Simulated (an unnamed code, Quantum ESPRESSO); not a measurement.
# Tuning the work function of W(110), part 6 of 9

Aim: how a monolayer of each of several elements shifts the work function of W(110).

Quantum ESPRESSO 7.5; plane-wave DFT, PBE, GBRV ultrasoft pseudopotentials; geometry by the unnamed code with PAW datasets.

So far. Step 7 (Projected density of states, Si overlayer): The atomic orbitals miss 0.2 % of the occupied states; for empty states the projections can miss much more. Step 8 (Geometry from the unnamed code, Ge overlayer): The relaxation lowers the energy by 5 meV an atom. Held were the atoms numbered 1, 2 and 3; the forces quoted are those on the free ones.

### 9. SCF with pw.x, Ge overlayer

Level of this step: plane-wave DFT, PBE, GBRV ultrasoft pseudopotentials (Quantum ESPRESSO 7.5).

Input file Ge.esm.in:

```
&control
  prefix = 'Ge.esm'
  outdir = './out'
  pseudo_dir = './pseudo'
  calculation = 'scf'
  tprnfor = .true.
/
&system
  ibrav = 0
  nat = 6
  ntyp = 2
  ecutwfc = 40
  ecutrho = 200
  occupations = 'smearing'
  smearing = 'mv'
  degauss = 0.02
  assume_isolated = 'esm'
  esm_bc = 'bc1'
/
&electrons
  conv_thr = 1e-07
  mixing_beta = 0.4
  electron_maxstep = 120
  mixing_mode = 'local-TF'
/
ATOMIC_SPECIES
  W   183.8400  w_pbe_v1.2.uspp.F.UPF
  Ge  72.6300  ge_pbe_v1.4.uspp.F.UPF
CELL_PARAMETERS angstrom
  2.23445742850000 -1.58000000000000 0.00000000000000
  2.23445742850000 1.58000000000000 0.00000000000000
  0.00000000000000 0.00000000000000 27.93782971420000
ATOMIC_POSITIONS crystal
  W   0.000000000000 0.000000000000 -0.200771166207
  W   0.500000000000 0.500000000000 -0.120791531007
  W   0.000000000000 0.000000000000 -0.040811895807
  W   0.500000000000 0.500000000000 0.039988277473
  W   0.000000000000 -0.000000000000 0.120750081420
  Ge  0.500000000000 0.500000000000 0.200771166207
K_POINTS automatic
  10 10 1 0 0 0
```

On the command line:

```sh
$ OMP_NUM_THREADS=1 mpirun -n 4 pw.x -nk 4 -in Ge.esm.in > Ge.esm.out
```

What it wrote:

```text
[banner, memory and clock lines left out]
Program PWSCF v.7.5 starts

          URL

     Message from routine setup:
     using ibrav=0 with symmetry is DISCOURAGED, use correct ibrav instead

     G-vector sticks info

     bravais-lattice index     =            0
     lattice parameter (alat)  =       5.1715  a.u.
     unit-cell volume          =    1331.2157 (a.u.)^3
     number of atoms/cell      =            6
     number of atomic types    =            2
     number of electrons       =        84.00
     number of Kohn-Sham states=           50
     kinetic-energy cutoff     =      40.0000  Ry
     charge density cutoff     =     200.0000  Ry
     scf convergence threshold =      1.0E-07
     mixing beta               =       0.4000
     number of iterations used =            8  local-TF  mixing
     Exchange-correlation=  SLA  PW   PBX  PBC
                           (   1   4   3   4   0   0   0)

     Effective Screening Medium Method
     Boundary Conditions: Vacuum-Slab-Vacuum
     total charge in unit cell        =   0.0000
     grid points for fit at edges     =        4

     celldm(1)=   5.171501  celldm(2)=   0.000000  celldm(3)=   0.000000
     celldm(4)=   0.000000  celldm(5)=   0.000000  celldm(6)=   0.000000

     crystal axes: (cart. coord. in units of alat)
               a(1) = (   0.816497  -0.577350   0.000000 )
               a(2) = (   0.816497   0.577350   0.000000 )
               a(3) = (   0.000000   0.000000  10.208806 )

     reciprocal axes: (cart. coord. in units 2 pi/alat)
               b(1) = (  0.612372 -0.866025  0.000000 )
               b(2) = (  0.612372  0.866025 -0.000000 )
               b(3) = ( -0.000000  0.000000  0.097955 )

     PseudoPot. # 1 for W  read from file:
     ./pseudo/w_pbe_v1.2.uspp.F.UPF
     Pseudo is Ultrasoft + core correction, Zval = 14.0
     Generated by new atomic code, or converted to UPF format
     Using radial grid of  923 points,  8 beta functions with:
                l(1) =   0
                l(2) =   0
                l(3) =   0
                l(4) =   1
                l(5) =   1
                l(6) =   2
                l(7) =   2
                l(8) =   3
     Q(r) pseudized with  6 coefficients,  rinner =    1.350   1.350   1.350
                                                       1.350   1.350   1.350
                                                       1.350

     PseudoPot. # 2 for Ge read from file:
     ./pseudo/ge_pbe_v1.4.uspp.F.UPF
     Pseudo is Ultrasoft + core correction, Zval = 14.0
     Generated by new atomic code, or converted to UPF format
     Using radial grid of  873 points,  6 beta functions with:
                l(1) =   0
                l(2) =   0
                l(3) =   1
                l(4) =   1
                l(5) =   2
                l(6) =   2
     Q(r) pseudized with  8 coefficients,  rinner =    1.400   1.400   1.400
                                                       1.400   1.400

     atomic species   valence    mass     pseudopotential
     W                14.00   183.84000     W ( 1.00)
     Ge               14.00    72.63000     Ge( 1.00)

      4 Sym. Ops. (no inversion) found

   Cartesian axes

     site n.     atom                  positions (alat units)
         1        W      tau(   1) = (   0.0000000   0.0000000  -2.0496339  )
         2        W      tau(   2) = (   0.8164966   0.0000000  -1.2331373  )
         3        W      tau(   3) = (   0.0000000   0.0000000  -0.4166407  )
         4        W      tau(   4) = (   0.8164966   0.0000000   0.4082326  )
         5        W      tau(   5) = (   0.0000000   0.0000000   1.2327142  )
         6        Ge     tau(   6) = (   0.8164966   0.0000000   2.0496339  )

     number of k points=    31  Marzari-Vanderbilt smearing, width (Ry)=  0.0200
                       cart. coord. in units 2pi/alat
        k(    1) = (   0.0000000   0.0000000   0.0000000), wk =   0.0200000
        k(    2) = (   0.0612372   0.0866025   0.0000000), wk =   0.0800000
        k(    3) = (   0.1224745   0.1732051   0.0000000), wk =   0.0800000
        k(    4) = (   0.1837117   0.2598076   0.0000000), wk =   0.0800000
        k(    5) = (   0.2449490   0.3464102   0.0000000), wk =   0.0800000
        k(    6) = (  -0.3061862  -0.4330127   0.0000000), wk =   0.0400000
        k(    7) = (   0.1224745   0.0000000   0.0000000), wk =   0.0400000
        k(    8) = (   0.1837117   0.0866025   0.0000000), wk =   0.0800000
        k(    9) = (   0.2449490   0.1732051   0.0000000), wk =   0.0800000
        k(   10) = (   0.3061862   0.2598076   0.0000000), wk =   0.0800000
        k(   11) = (  -0.2449490  -0.5196152   0.0000000), wk =   0.0800000
        k(   12) = (  -0.1837117  -0.4330127   0.0000000), wk =   0.0800000
        k(   13) = (  -0.1224745  -0.3464102   0.0000000), wk =   0.0800000
        k(   14) = (  -0.0612372  -0.2598076   0.0000000), wk =   0.0800000
        k(   15) = (   0.0000000  -0.1732051   0.0000000), wk =   0.0400000
        k(   16) = (   0.2449490   0.0000000   0.0000000), wk =   0.0400000
        k(   17) = (   0.3061862   0.0866025   0.0000000), wk =   0.0800000
        k(   18) = (   0.3674235   0.1732051   0.0000000), wk =   0.0800000
        k(   19) = (  -0.1837117  -0.6062178   0.0000000), wk =   0.0800000
        k(   20) = (  -0.1224745  -0.5196152   0.0000000), wk =   0.0800000
        k(   21) = (  -0.0612372  -0.4330127   0.0000000), wk =   0.0800000
        k(   22) = (   0.0000000  -0.3464102   0.0000000), wk =   0.0400000
        k(   23) = (   0.3674235  -0.0000000   0.0000000), wk =   0.0400000
        k(   24) = (   0.4286607   0.0866025   0.0000000), wk =   0.0800000
        k(   25) = (  -0.1224745  -0.6928203   0.0000000), wk =   0.0800000
        k(   26) = (  -0.0612372  -0.6062178   0.0000000), wk =   0.0800000
        k(   27) = (  -0.0000000  -0.5196152   0.0000000), wk =   0.0400000
        k(   28) = (   0.4898979   0.0000000   0.0000000), wk =   0.0400000
        k(   29) = (  -0.0612372  -0.7794229   0.0000000), wk =   0.0800000
        k(   30) = (   0.0000000  -0.6928203   0.0000000), wk =   0.0400000
        k(   31) = (  -0.6123724   0.0000000   0.0000000), wk =   0.0200000

     Dense  grid:    63671 G-vectors     FFT dimensions: (  24,  24, 240)

     Smooth grid:    45477 G-vectors     FFT dimensions: (  24,  24, 216)

     Initial potential from superposition of free atoms

     starting charge      83.4974, renormalised to      84.0000

     negative rho (up, down):  3.262E-01 0.000E+00
     Starting wfcs are   74 randomized atomic wfcs

[...]
-43.6137 -43.4500 -43.2771 -43.2431 -43.2184 -43.1826 -43.0991 -43.0094
   -42.9687 -42.8902 -42.8513 -42.7565 -29.2812 -29.2145 -29.1892 -29.1701
   -29.1285 -12.1001  -9.9824  -9.8671  -9.6482  -9.1729  -8.7645  -8.2775
    -8.2006  -8.1048  -7.9913  -7.5430  -7.1190  -6.9679  -6.7420  -6.3789
    -5.9056  -5.3906  -4.8280  -4.6740  -3.8944  -3.0458  -2.6540  -2.3525
    -2.0723  -1.7606

          k =-0.0612-0.4330 0.0000 (  5715 PWs)   bands (ev):

   -79.0076 -79.0038 -78.9730 -78.9182 -78.7984 -43.7090 -43.6805 -43.5647
   -43.4796 -43.3425 -43.2635 -43.2237 -43.1743 -43.1466 -43.0894 -42.9928
   -42.9726 -42.8858 -42.8512 -42.7701 -29.2758 -29.2093 -29.1961 -29.1730
   -29.1438 -13.3646 -10.1201  -9.9539  -9.4730  -8.7273  -8.2949  -8.2108
    -8.0478  -7.8224  -7.5489  -7.4111  -7.2191  -7.0392  -6.7799  -6.5488
    -6.0898  -5.7254  -5.1716  -4.5834  -3.6952  -3.1590  -2.9034  -2.4068
    -2.0678  -1.8028

          k = 0.0000-0.3464 0.0000 (  5712 PWs)   bands (ev):

   -79.0346 -79.0254 -78.9850 -78.9358 -78.8165 -43.6358 -43.6258 -43.4850
   -43.4223 -43.1953 -43.1426 -43.1076 -43.1049 -43.0371 -42.9977 -42.9888
   -42.9060 -42.8348 -42.7655 -42.7639 -29.2914 -29.2298 -29.1764 -29.1717
   -29.1505 -14.6025 -11.1032 -10.4725  -9.4882  -8.3768  -8.2772  -8.1894
    -8.1279  -8.0272  -7.8059  -7.7060  -7.2981  -7.2816  -6.8201  -6.4799
    -6.3684  -5.6968  -5.0907  -4.5740  -3.9932  -3.4369  -2.8714  -2.4853
    -1.8731  -1.8431

          k = 0.3674-0.0000 0.0000 (  5626 PWs)   bands (ev):

   -79.0251 -79.0013 -78.9421 -78.9007 -78.7853 -43.6256 -43.5523 -43.5049
   -43.4820 -43.3774 -43.3347 -43.3055 -43.2685 -43.1202 -43.1076 -43.1074
   -43.0034 -42.8912 -42.8552 -42.7267 -29.2687 -29.2028 -29.1948 -29.1712
   -29.1601 -14.2668 -11.1840 -10.2805  -9.6539  -9.4985  -9.3309  -9.0228
    -8.3615  -7.8017  -7.3948  -7.1746  -6.4346  -6.3069  -5.6193  -5.1221
    -5.0696  -4.6923  -4.4492  -4.4252  -4.0457  -3.9958  -3.6628  -3.1994
    -2.5459  -2.4389

          k = 0.4287 0.0866 0.0000 (  5698 PWs)   bands (ev):

   -79.0054 -78.9845 -78.9288 -78.8865 -78.7705 -43.7232 -43.6760 -43.6203
   -43.5831 -43.5028 -43.3697 -43.3514 -43.3013 -43.2380 -43.1609 -43.0959
   -43.0402 -42.9029 -42.8711 -42.7395 -29.2802 -29.2162 -29.1770 -29.1743
   -29.1315 -13.2501 -10.6526  -9.8743  -9.7272  -9.7058  -9.4072  -9.1651
    -8.5920  -8.1124  -7.7709  -7.5038  -6.6699  -6.2100  -5.7831  -5.1835
    -4.9806  -4.4350  -4.3220  -4.1929  -4.0460  -3.3677  -3.1964  -2.9626
    -2.0081  -1.8952

          k =-0.1225-0.6928 0.0000 (  5704 PWs)   bands (ev):

   -78.9902 -78.9747 -78.9259 -78.8811 -78.7638 -43.7968 -43.7617 -43.7154
   -43.6377 -43.5021 -43.3955 -43.3856 -43.3496 -43.2673 -43.1907 -43.1349
   -42.9929 -42.9476 -42.8536 -42.7813 -29.2771 -29.2221 -29.1796 -29.1732
   -29.1165 -11.9713  -9.9473  -9.7869  -9.6421  -9.3511  -9.2398  -9.0362
    -8.4916  -8.1512  -8.0215  -7.9008  -7.4138  -6.8274  -6.0976  -5.9071
    -5.0363  -4.7746  -4.2816  -4.0151  -3.7035  -3.5261  -3.2049  -2.9314
    -2.6025  -1.7934

          k =-0.0612-0.6062 0.0000 (  5693 PWs)   bands (ev):

   -78.9842 -78.9756 -78.9360 -78.8865 -78.7679 -43.7313 -43.7173 -43.6903
   -43.5940 -43.5037 -43.4354 -43.3997 -43.3679 -43.2691 -43.2203 -43.1151
   -43.0074 -42.9404 -42.8712 -42.8290 -29.2596 -29.2158 -29.1846 -29.1810
   -29.1279 -11.1794  -9.4462  -9.3936  -9.2261  -9.0842  -9.0521  -8.8685
    -8.4874  -8.0577  -7.9966  -7.7310  -7.5646  -7.1153  -6.7790  -6.1673
    -5.8073  -5.0365  -4.5785  -4.1971  -3.9125  -3.3158  -2.6938  -2.4417
    -2.2552  -1.7989

          k =-0.0000-0.5196 0.0000 (  5696 PWs)   bands (ev):

   -78.9901 -78.9862 -78.9553 -78.9007 -78.7811 -43.6783 -43.6502 -43.5298
   -43.5297 -43.4639 -43.4275 -43.3609 -43.3001 -43.2494 -43.1314 -43.0929
   -42.9986 -42.9752 -42.8746 -42.8436 -29.2364 -29.2169 -29.1993 -29.1877
   -29.1400 -12.1236  -9.3621  -9.2419  -9.1227  -8.7428  -8.6702  -8.3891
    -8.1107  -8.0038  -7.6241  -7.4776  -7.3095  -7.2270  -6.7029  -6.3007
    -5.9880  -5.4653  -5.3396  -4.4856  -3.9770  -3.2327  -2.7046  -2.4158
    -1.9395  -1.8169

          k = 0.4899 0.0000 0.0000 (  5676 PWs)   bands (ev):

   -78.9920 -78.9705 -78.9142 -78.8722 -78.7565 -43.8511 -43.7680 -43.6451
   -43.5672 -43.5183 -43.4963 -43.3837 -43.3663 -43.3301 -43.2180 -43.1094
   -43.0876 -42.9623 -42.8759 -42.7235 -29.2959 -29.2253 -29.1808 -29.1320
   -29.1307 -12.4353 -10.7909 -10.2692 -10.1585  -9.9602  -9.7475  -9.4083
    -9.0483  -8.1270  -7.8921  -6.9250  -6.8883  -6.1555  -5.3848  -4.8475
    -4.6247  -4.1082  -3.8114  -3.6697  -3.1913  -2.9326  -2.1252  -2.0577
    -1.3427  -1.2919

          k =-0.0612-0.7794 0.0000 (  5716 PWs)   bands (ev):

   -78.9824 -78.9632 -78.9097 -78.8667 -78.7506 -43.9067 -43.8198 -43.6944
   -43.6212 -43.5338 -43.5093 -43.4156 -43.4113 -43.3446 -43.2273 -43.1724
   -43.0505 -42.9912 -42.8629 -42.7398 -29.2971 -29.2296 -29.1840 -29.1310
   -29.1151 -11.4368 -10.5553 -10.3029 -10.2304  -9.8429  -9.7749  -9.2901
    -9.0327  -8.2383  -8.0410  -7.6028  -7.2578  -6.2600  -6.0767  -5.1580
    -4.2831  -3.8253  -3.6914  -3.5284  -3.2689  -2.9013  -2.2500  -1.8610
    -1.4838  -1.1584

          k = 0.0000-0.6928 0.0000 (  5720 PWs)   bands (ev):

   -78.9798 -78.9652 -78.9175 -78.8722 -78.7549 -43.8429 -43.7565 -43.6291
   -43.6061 -43.5743 -43.5495 -43.4306 -43.3997 -43.3570 -43.2455 -43.1827
   -43.0446 -42.9650 -42.8552 -42.7894 -29.2807 -29.2244 -29.1869 -29.1404
   -29.1262 -10.7256 -10.0314  -9.9542  -9.7865  -9.5134  -9.3144  -8.8457
    -8.7078  -8.4072  -8.2473  -7.6688  -7.6475  -7.0366  -6.3820  -6.3428
    -4.9699  -4.2700  -3.7467  -3.5776  -2.8255  -2.7293  -2.3247  -2.1360
    -1.8070  -1.5477

          k =-0.6124 0.0000 0.0000 (  5686 PWs)   bands (ev):

   -78.9792 -78.9587 -78.9036 -78.8612 -78.7455 -43.9618 -43.8685 -43.7321
   -43.6450 -43.5410 -43.4892 -43.4574 -43.4268 -43.3151 -43.2594 -43.1495
   -43.0738 -43.0027 -42.8694 -42.7220 -29.3067 -29.2338 -29.1843 -29.1195
   -29.1079 -11.2258 -10.7107 -10.5281 -10.4712 -10.1105  -9.9822  -9.4255
    -9.0563  -8.6444  -8.0707  -7.7652  -7.0568  -6.1070  -5.5274  -4.4761
    -4.3776  -3.7833  -3.7419  -3.3506  -3.2158  -2.8756  -1.8973  -1.5860
    -0.4457  -0.0971

     the Fermi energy is    -4.8132 ev

!    total energy              =   -1009.18983793 Ry
     estimated scf accuracy    <       0.00000005 Ry
     smearing contrib. (-TS)   =      -0.00155517 Ry
     internal energy E=F+TS    =   -1009.18828276 Ry

     The total energy is F=E-TS. E is the sum of the following terms:
     one-electron contribution =   29412.81041755 Ry
     hartree contribution      =  -14728.34143509 Ry
     xc contribution           =    -264.43226617 Ry
     ewald contribution        =  -15429.22499905 Ry

     convergence has been achieved in  59 iterations

     negative rho (up, down):  3.393E-01 0.000E+00

     Forces acting on atoms (cartesian axes, Ry/au):

     atom    1 type  1   force =     0.00000000    0.00000000    0.01446067
     atom    2 type  1   force =     0.00000000    0.00000000   -0.02961953
     atom    3 type  1   force =     0.00000000    0.00000000    0.01469987
     atom    4 type  1   force =     0.00000000    0.00000000   -0.00048719
     atom    5 type  1   force =     0.00000000    0.00000000    0.00059261
     atom    6 type  2   force =     0.00000000    0.00000000   -0.00038241

     Total force =     0.036101     Total SCF correction =     0.001614

     XML data file, charge density, pseudopotentials, collected wavefunctions

Note: The following floating-point exceptions are signalling: IEEE_DIVIDE_BY_ZERO IEEE_UNDERFLOW_FLAG
Note: The following floating-point exceptions are signalling: IEEE_DIVIDE_BY_ZERO IEEE_UNDERFLOW_FLAG
Note: The following floating-point exceptions are signalling: IEEE_DIVIDE_BY_ZERO IEEE_UNDERFLOW_FLAG
Note: The following floating-point exceptions are signalling: IEEE_DIVIDE_BY_ZERO IEEE_UNDERFLOW_FLAG
```

Numbers from this step:

* free energy: -13730.7272 eV
* Fermi energy: -4.813 eV
* vacuum line at the lower end of the cell, over the Fermi level: 4.925 eV
* vacuum line at the upper end of the cell, over the Fermi level: 4.701 eV

The potential energy, planar mean oscillates, so the rows of the table below give means over windows of 2.27 Å about each position, cut where the curve ends. Its maxima inside the range that stand out by 2 % of the span (Å: eV): -4.5: -2.86, -2.2: -3.08, 0.0: -2.69, 2.2: -2.68, 4.5: -1.98. Its minima: -5.6: -15.3, -3.4: -15.9, -1.2: -15.8, 1.2: -15.8, 3.4: -15.7, 5.6: -13.5.

Electrostatic potential energy of an electron; zero at the Fermi level. Table of potential energy, planar mean by z; means over each step:

```csv
z (Å),"potential energy, planar mean (eV)"
-12.84,4.93
-10.57,4.92
-8.30,4.60
-6.03,-7.92
-3.76,-9.72
-1.49,-9.77
0.78,-9.62
3.05,-9.59
5.32,-7.71
7.59,3.73
9.86,4.70
12.13,4.70
```

The covered face stands at 4.70 eV against 4.84 eV when clean.

Inside the slab this potential holds the local part of the pseudopotentials, which can be repulsive at the nuclei; only its value in the vacuum has a meaning of its own.

[end of part 6 of 9]

[Logs are printed without paths, hosts, clocks, repeated set-up lines and the standing remarks that a program may print on its own settings, such as how far it seeks lower states.]

[Hosts, paths, dates, database ids (printed as entryN), source tags and the programs' standing remarks are cut or masked in the printed files.]

[Maps of the electrostatic potential energy from the unnamed code leave out the sawtooth potential of an applied field or a dipole correction, so their vacuum need not be flat; planar profiles and work functions include it.]
